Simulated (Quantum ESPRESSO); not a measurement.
# GeCl2 (invented, fluorite type): deformation potentials from strained cells, part 2 of 3

Wanted: volume and shear deformation potentials of GeCl2 (invented, fluorite type), with elastic constants from the same runs. The cell was relaxed beforehand at this level; its volume lies 15.2 % over that of the starting entry.

Quantum ESPRESSO 7.5; DFT LDA, scalar-relativistic, plane waves, PseudoDojo norm-conserving pseudopotentials.

So far. Step 6 (Ground state of the strained cell: uniform, -1 %): The run ends at a pressure of 2.30 GPa. Step 8 (Ground state of the strained cell: along z, +1 %): The run ends at a pressure of -0.11 GPa.

### Step 9. Strained cell: along z, +1 %

bands.in

```
&control
  verbosity = 'high'
   calculation = 'bands'
   prefix = 'x'
   outdir = './tmp'
   pseudo_dir = './pseudo'
/
&system
  nbnd = 20
   ibrav = 0
   nat = 3
   ntyp = 2
   ecutwfc = 78.0
   occupations = 'fixed'
/
&electrons
  diago_full_acc = .true.
  diago_thr_init = 1.0d-9
   conv_thr = 1.0d-10
   mixing_beta = 0.7
   electron_maxstep = 100
/
ATOMIC_SPECIES
 Ge     72.6300  Ge.upf
 Cl     35.4500  Cl.upf
CELL_PARAMETERS angstrom
     0.000000000    3.197587237    3.229563109
     3.197587237    0.000000000    3.229563109
     3.197587237    3.197587237    0.000000000
ATOMIC_POSITIONS crystal
 Ge     0.000000000   0.000000000   0.000000000
 Cl     0.250000000   0.250000000   0.250000000
 Cl     0.750000000   0.750000000   0.750000000
K_POINTS crystal
 7
   0.000000000  0.210418372  0.210418372 1
   0.210418372  0.000000000  0.210418372 1
   0.210418372  0.210418372  0.000000000 1
   0.000000000  0.500000000  0.000000000 1
   0.500000000  0.000000000  0.000000000 1
   0.000000000  0.000000000  0.500000000 1
   0.500000000  0.500000000  0.500000000 1
```

Launch:

```console
$ OMP_NUM_THREADS=1 mpirun -n 4 pw.x -nk 4 -in bands.in > bands.out
```

Output:

```text
[banner, memory and clock lines left out]
Program PWSCF v.7.5

     Atomic positions and unit cell read from directory:
     ./tmp/x.save/

     Message from routine setup:
     using ibrav=0 with symmetry is DISCOURAGED, use correct ibrav instead

     G-vector sticks info

     bravais-lattice index     =            0
     lattice parameter (alat)  =       8.5883  a.u.
     unit-cell volume          =     445.6718 (a.u.)^3
     number of atoms/cell      =            3
     number of atomic types    =            2
     number of electrons       =        28.00
[...]
8.6229  13.2260  13.6341  14.4763

          k =-0.0000 0.0000 0.2961 (  5161 PWs)   bands (ev):

[...]
8.5748  13.2860  13.5071  14.4611

          k = 0.3553-0.3553 0.3518 (  5176 PWs)   bands (ev):

[...]
9.9295  13.3404  14.3385  14.3393

     [... levels at further points cut ...]
          k = 0.3553 0.3553 0.3518 (  5176 PWs)   bands (ev):

   -19.1650 -19.1646 -19.1636 -19.1619 -19.1616  -9.1334  -9.0680  -2.0120
     1.8252   1.8662   1.8673   2.6012   2.6150   4.9590   9.1481   9.1951
     9.9295  13.3404  14.3385  14.3393

     XML data file, pseudopotentials, collected wavefunctions
```

The job ended after 3 s (4 MPI ranks of Arm Neoverse V1, shared host; peak memory 0.25 GiB).

From the highest filled level of the list; bands 1 to 14 are filled. Levels at the listed points:

| k1 | k2 | k3 | band 12 (eV) | band 13 (eV) | band 14 (eV) | band 15 (eV) | band 16 (eV) | band 17 (eV) |
| --- | --- | --- | --- | --- | --- | --- | --- | --- |
| 0 | 0.2104 | 0.2104 | -1.387 | -1.314 | -1.194 | 2.248 | 3.652 | 3.664 |
| 0.2104 | 0 | 0.2104 | -1.387 | -1.314 | -1.194 | 2.248 | 3.652 | 3.664 |
| 0.2104 | 0.2104 | 0 | -1.396 | -1.206 | -1.206 | 2.287 | 3.616 | 3.616 |
| 0 | 0.5 | 0 | -2.358 | -2.344 | 0 | 4.189 | 4.236 | 4.971 |
| 0.5 | 0 | 0 | -2.358 | -2.344 | 0 | 4.189 | 4.236 | 4.971 |
| 0 | 0 | 0.5 | -2.358 | -2.344 | 0 | 4.189 | 4.236 | 4.971 |
| 0.5 | 0.5 | 0.5 | -2.358 | -2.344 | 0 | 4.189 | 4.236 | 4.971 |

### Step 10. Ground state of the strained cell: along z, -1 %

The same strain reversed: the difference of the two runs gives the linear term.

The cell differs from the one that the last finished run ended in (a 4.545 → 4.500 Å, b 4.545 → 4.500 Å, α 60.2 → 59.8°, β 60.2 → 59.8°, γ 59.7 → 60.3°).

scf.in

```
&control
   calculation = 'scf'
   prefix = 'x'
   outdir = './tmp'
   pseudo_dir = './pseudo'
   tprnfor = .true.
   tstress = .true.
/
&system
   ibrav = 0
   nat = 3
   ntyp = 2
   ecutwfc = 78.0
   occupations = 'fixed'
   nbnd = 16
/
&electrons
   conv_thr = 1.0d-10
   mixing_beta = 0.7
   electron_maxstep = 100
/
ATOMIC_SPECIES
 Ge     72.6300  Ge.upf
 Cl     35.4500  Cl.upf
CELL_PARAMETERS angstrom
     0.000000000    3.197587237    3.165611365
     3.197587237    0.000000000    3.165611365
     3.197587237    3.197587237    0.000000000
ATOMIC_POSITIONS crystal
 Ge     0.000000000   0.000000000   0.000000000
 Cl     0.250000000   0.250000000   0.250000000
 Cl     0.750000000   0.750000000   0.750000000
K_POINTS automatic
 6 6 6 0 0 0
```

Launch:

```console
$ OMP_NUM_THREADS=1 mpirun -n 4 pw.x -nk 4 -in scf.in > scf.out
```

Output:

```text
[banner, memory and clock lines left out]
Program PWSCF v.7.5

     Message from routine setup:
     using ibrav=0 with symmetry is DISCOURAGED, use correct ibrav instead

     G-vector sticks info

     bravais-lattice index     =            0
     lattice parameter (alat)  =       8.5029  a.u.
     unit-cell volume          =     436.8466 (a.u.)^3
     number of atoms/cell      =            3
     number of atomic types    =            2
     number of electrons       =        28.00
[...]
atom    3 type  2   force =     0.00000000    0.00000000   -0.00000000

     Total force =     0.000000     Total SCF correction =     0.000000

     Computing stress (Cartesian axis) and pressure

          total   stress  (Ry/bohr**3)                   (kbar)     P=       10.44
   0.00004979   0.00000000   0.00000000            7.32        0.00        0.00
   0.00000000   0.00004979  -0.00000000            0.00        7.32       -0.00
  -0.00000000   0.00000000   0.00011339           -0.00        0.00       16.68

     XML data file, charge density, pseudopotentials, collected wavefunctions
[key lines of the parts left out:]
!    total energy              =    -244.21299038 Ry
convergence has been achieved in  10 iterations
```

Run time: 14 s. Hardware: 4 MPI ranks; peak memory 0.25 GiB; 57 s of CPU time.

The run ends at a pressure of 1.04 GPa.

### Step 11. Strained cell: along z, -1 %

bands.in, as its differences from that of step 9:

```diff
@@ -26,4 +26,4 @@
 CELL_PARAMETERS angstrom
-     0.000000000    3.197587237    3.229563109
-     3.197587237    0.000000000    3.229563109
+     0.000000000    3.197587237    3.165611365
+     3.197587237    0.000000000    3.165611365
      3.197587237    3.197587237    0.000000000
```

Launch:

```console
$ OMP_NUM_THREADS=1 mpirun -n 4 pw.x -nk 4 -in bands.in > bands.out
```

Output:

```text
[banner, memory and clock lines left out]
Program PWSCF v.7.5

     Atomic positions and unit cell read from directory:
     ./tmp/x.save/

     Message from routine setup:
     using ibrav=0 with symmetry is DISCOURAGED, use correct ibrav instead

     G-vector sticks info

     bravais-lattice index     =            0
     lattice parameter (alat)  =       8.5029  a.u.
     unit-cell volume          =     436.8466 (a.u.)^3
     number of atoms/cell      =            3
     number of atomic types    =            2
     number of electrons       =        28.00
[...]
8.8766  13.4771  13.8214  14.7782

          k = 0.0000-0.0000 0.2991 (  5033 PWs)   bands (ev):

[...]
8.9150  13.4177  13.9525  14.7926

          k = 0.3518-0.3518 0.3553 (  5090 PWs)   bands (ev):

[...]
10.3027  13.5845  14.5901  14.5912

     [... levels at further points cut ...]
          k = 0.3518 0.3518 0.3553 (  5090 PWs)   bands (ev):

   -18.8753 -18.8741 -18.8734 -18.8716 -18.8715  -8.9595  -8.8904  -1.7878
     1.9969   2.0259   2.0531   2.7858   2.8002   5.2651   9.4573   9.5078
    10.3027  13.5845  14.5901  14.5912

     XML data file, pseudopotentials, collected wavefunctions
```

It took 2.7 s on 4 MPI ranks; peak memory 0.25 GiB.

From the highest filled level of the list; bands 1 to 14 are filled. Levels at the listed points:

| k1 | k2 | k3 | band 12 (eV) | band 13 (eV) | band 14 (eV) | band 15 (eV) | band 16 (eV) | band 17 (eV) |
| --- | --- | --- | --- | --- | --- | --- | --- | --- |
| 0 | 0.2104 | 0.2104 | -1.442 | -1.367 | -1.24 | 2.22 | 3.6 | 3.611 |
| 0.2104 | 0 | 0.2104 | -1.442 | -1.367 | -1.24 | 2.22 | 3.6 | 3.611 |
| 0.2104 | 0.2104 | 0 | -1.435 | -1.353 | -1.353 | 2.18 | 3.65 | 3.65 |
| 0 | 0.5 | 0 | -2.479 | -2.465 | 0 | 4.192 | 4.243 | 5.038 |
| 0.5 | 0 | 0 | -2.479 | -2.465 | 0 | 4.192 | 4.243 | 5.038 |
| 0 | 0 | 0.5 | -2.479 | -2.465 | 0 | 4.192 | 4.243 | 5.038 |
| 0.5 | 0.5 | 0.5 | -2.479 | -2.465 | 0 | 4.192 | 4.243 | 5.038 |

### Step 12. Ground state of the strained cell: shear along [111], +1 %

A shear along [111] gives the trigonal potential and C44. The ions follow it, since the sublattices can shift against each other.

The cell differs from the one that the last finished run ended in (a 4.500 → 4.568 Å, b 4.500 → 4.568 Å, c 4.522 → 4.568 Å, α 59.8 → 58.7°, β 59.8 → 58.7°, γ 60.3 → 58.7°).

relax.in

```
&control
   calculation = 'relax'
   prefix = 'x'
   outdir = './tmp'
   pseudo_dir = './pseudo'
   tprnfor = .true.
   tstress = .true.
   forc_conv_thr = 1.5d-04
   etot_conv_thr = 1.0d-06
   nstep = 40
/
&system
   ibrav = 0
   nat = 3
   ntyp = 2
   ecutwfc = 78.0
   occupations = 'fixed'
   nbnd = 16
/
&electrons
   conv_thr = 1.0d-10
   mixing_beta = 0.7
   electron_maxstep = 100
/
&ions
/
ATOMIC_SPECIES
 Ge     72.6300  Ge.upf
 Cl     35.4500  Cl.upf
CELL_PARAMETERS angstrom
     0.063951745    3.229563109    3.229563109
     3.229563109    0.063951745    3.229563109
     3.229563109    3.229563109    0.063951745
ATOMIC_POSITIONS crystal
 Ge     0.000000000   0.000000000   0.000000000
 Cl     0.250000000   0.250000000   0.250000000
 Cl     0.750000000   0.750000000   0.750000000
K_POINTS automatic
 6 6 6 0 0 0
```

Launch:

```console
$ OMP_NUM_THREADS=1 mpirun -n 4 pw.x -nk 4 -in relax.in > relax.out
```

Output:

```text
[banner, memory and clock lines left out]
Program PWSCF v.7.5

     Message from routine setup:
     using ibrav=0 with symmetry is DISCOURAGED, use correct ibrav instead

     G-vector sticks info

     bravais-lattice index     =            0
     lattice parameter (alat)  =       8.6318  a.u.
     unit-cell volume          =     441.1277 (a.u.)^3
     number of atoms/cell      =            3
     number of atomic types    =            2
     number of electrons       =        28.00
[...]
bfgs converged in   7 scf cycles and   6 bfgs steps
     (criteria: energy <  1.0E-06 Ry, force <  1.5E-04 Ry/Bohr)

     End of BFGS Geometry Optimization

     Final energy             =    -244.2132333549 Ry

     File ./tmp/x.bfgs deleted, as requested
Begin final coordinates

ATOMIC_POSITIONS (crystal)
[...]
Cl               0.2487245439        0.2487245439        0.2487245439
Cl               0.7512754561        0.7512754561        0.7512754561
End final coordinates

     XML data file, charge density, pseudopotentials, collected wavefunctions
[key lines of the parts left out:]
!    total energy              =    -244.21323335 Ry
convergence has been achieved in   2 iterations
```

Wall time 79 s (4 MPI ranks); peak memory 0.25 GiB; 5.3 min of CPU time.

The relaxation ends 0.4 meV an atom lower, with a largest force of 1.8e-4 eV/Å.

### Step 13. Strained cell: shear along [111], +1 %

bands.in, as its differences from that of step 11:

```diff
@@ -26,9 +26,9 @@
 CELL_PARAMETERS angstrom
-     0.000000000    3.197587237    3.165611365
-     3.197587237    0.000000000    3.165611365
-     3.197587237    3.197587237    0.000000000
+     0.063951745    3.229563109    3.229563109
+     3.229563109    0.063951745    3.229563109
+     3.229563109    3.229563109    0.063951745
 ATOMIC_POSITIONS crystal
  Ge     0.000000000   0.000000000   0.000000000
- Cl     0.250000000   0.250000000   0.250000000
- Cl     0.750000000   0.750000000   0.750000000
+ Cl     0.248724544   0.248724544   0.248724544
+ Cl     0.751275456   0.751275456   0.751275456
 K_POINTS crystal
```

Launch:

```console
$ OMP_NUM_THREADS=1 mpirun -n 4 pw.x -nk 4 -in bands.in > bands.out
```

Output:

```text
[banner, memory and clock lines left out]
Program PWSCF v.7.5

     Atomic positions and unit cell read from directory:
     ./tmp/x.save/

     Message from routine setup:
     using ibrav=0 with symmetry is DISCOURAGED, use correct ibrav instead

     G-vector sticks info

     bravais-lattice index     =            0
     lattice parameter (alat)  =       8.6318  a.u.
     unit-cell volume          =     441.1277 (a.u.)^3
     number of atoms/cell      =            3
     number of atomic types    =            2
     number of electrons       =        28.00
[...]
8.7968  13.3590  13.7222  14.6362

          k =-0.0030-0.0030 0.3006 (  5110 PWs)   bands (ev):

[...]
8.7968  13.3590  13.7222  14.6362

          k = 0.3572-0.3643 0.3572 (  5162 PWs)   bands (ev):

[...]
10.2062  13.4488  14.3177  14.6760

     [... levels at further points cut ...]
          k = 0.3501 0.3501 0.3501 (  5120 PWs)   bands (ev):

   -19.0194 -19.0152 -19.0152 -19.0101 -19.0101  -9.0622  -9.0092  -1.8190
     1.9599   1.9599   2.0575   2.7500   2.7500   5.1113   9.2626   9.2626
     9.8669  13.5509  14.3958  14.3958

     XML data file, pseudopotentials, collected wavefunctions
```

Wall time 3.1 s (4 MPI ranks); peak memory 0.25 GiB; 12 s of CPU time.

From the highest filled level of the list; bands 1 to 14 are filled. Levels at the listed points:

| k1 | k2 | k3 | band 12 (eV) | band 13 (eV) | band 14 (eV) | band 15 (eV) | band 16 (eV) | band 17 (eV) |
| --- | --- | --- | --- | --- | --- | --- | --- | --- |
| 0 | 0.2104 | 0.2104 | -1.406 | -1.323 | -1.24 | 2.231 | 3.589 | 3.68 |
| 0.2104 | 0 | 0.2104 | -1.406 | -1.323 | -1.24 | 2.231 | 3.589 | 3.68 |
| 0.2104 | 0.2104 | 0 | -1.406 | -1.323 | -1.24 | 2.231 | 3.589 | 3.68 |
| 0 | 0.5 | 0 | -2.455 | -2.406 | 0 | 4.13 | 4.342 | 5.089 |
| 0.5 | 0 | 0 | -2.455 | -2.406 | 0 | 4.13 | 4.342 | 5.089 |
| 0 | 0 | 0.5 | -2.455 | -2.406 | 0 | 4.13 | 4.342 | 5.089 |
| 0.5 | 0.5 | 0.5 | -2.367 | -2.367 | -0.0056 | 4.146 | 4.146 | 4.75 |

### Step 14. Ground state of the strained cell: shear along [111], -1 %

The same strain reversed: the difference of the two runs gives the linear term.

The cell differs from the one that the last finished run ended in (a 4.568 → 4.477 Å, b 4.568 → 4.477 Å, c 4.568 → 4.477 Å, α 58.7 → 61.3°, β 58.7 → 61.3°, γ 58.7 → 61.3°).

relax.in, as its differences from that of step 12:

```diff
@@ -30,5 +30,5 @@
 CELL_PARAMETERS angstrom
-     0.063951745    3.229563109    3.229563109
-     3.229563109    0.063951745    3.229563109
-     3.229563109    3.229563109    0.063951745
+    -0.063951745    3.165611365    3.165611365
+     3.165611365   -0.063951745    3.165611365
+     3.165611365    3.165611365   -0.063951745
 ATOMIC_POSITIONS crystal
```

Launch:

```console
$ OMP_NUM_THREADS=1 mpirun -n 4 pw.x -nk 4 -in relax.in > relax.out
```

Output:

```text
[banner, memory and clock lines left out]
Program PWSCF v.7.5

     Message from routine setup:
     using ibrav=0 with symmetry is DISCOURAGED, use correct ibrav instead

     G-vector sticks info

     bravais-lattice index     =            0
     lattice parameter (alat)  =       8.4609  a.u.
     unit-cell volume          =     441.1260 (a.u.)^3
     number of atoms/cell      =            3
     number of atomic types    =            2
     number of electrons       =        28.00
[...]
bfgs converged in   7 scf cycles and   6 bfgs steps
     (criteria: energy <  1.0E-06 Ry, force <  1.5E-04 Ry/Bohr)

     End of BFGS Geometry Optimization

     Final energy             =    -244.2132043165 Ry

     File ./tmp/x.bfgs deleted, as requested
Begin final coordinates

ATOMIC_POSITIONS (crystal)
[...]
Cl               0.2516560584        0.2516560584        0.2516560584
Cl               0.7483439416        0.7483439416        0.7483439416
End final coordinates

     XML data file, charge density, pseudopotentials, collected wavefunctions
[key lines of the parts left out:]
!    total energy              =    -244.21320432 Ry
convergence has been achieved in   3 iterations
```

Elapsed: 67 s, on 4 MPI ranks; peak memory 0.25 GiB.

The relaxation ends 0.6 meV an atom lower, with a largest force of 1.4e-5 eV/Å.

(Part 2 of 3 ends here.)

[Launcher and loader lines and one remark on files are left out of these logs.]

[Logs are printed without paths, hosts, clocks, repeated set-up lines and the standing remarks that a program may print on its own settings, such as how far it seeks lower states.]

[Hosts, paths, dates, database ids (printed as entryN), source tags and the programs' standing remarks are cut or masked in the printed files.]
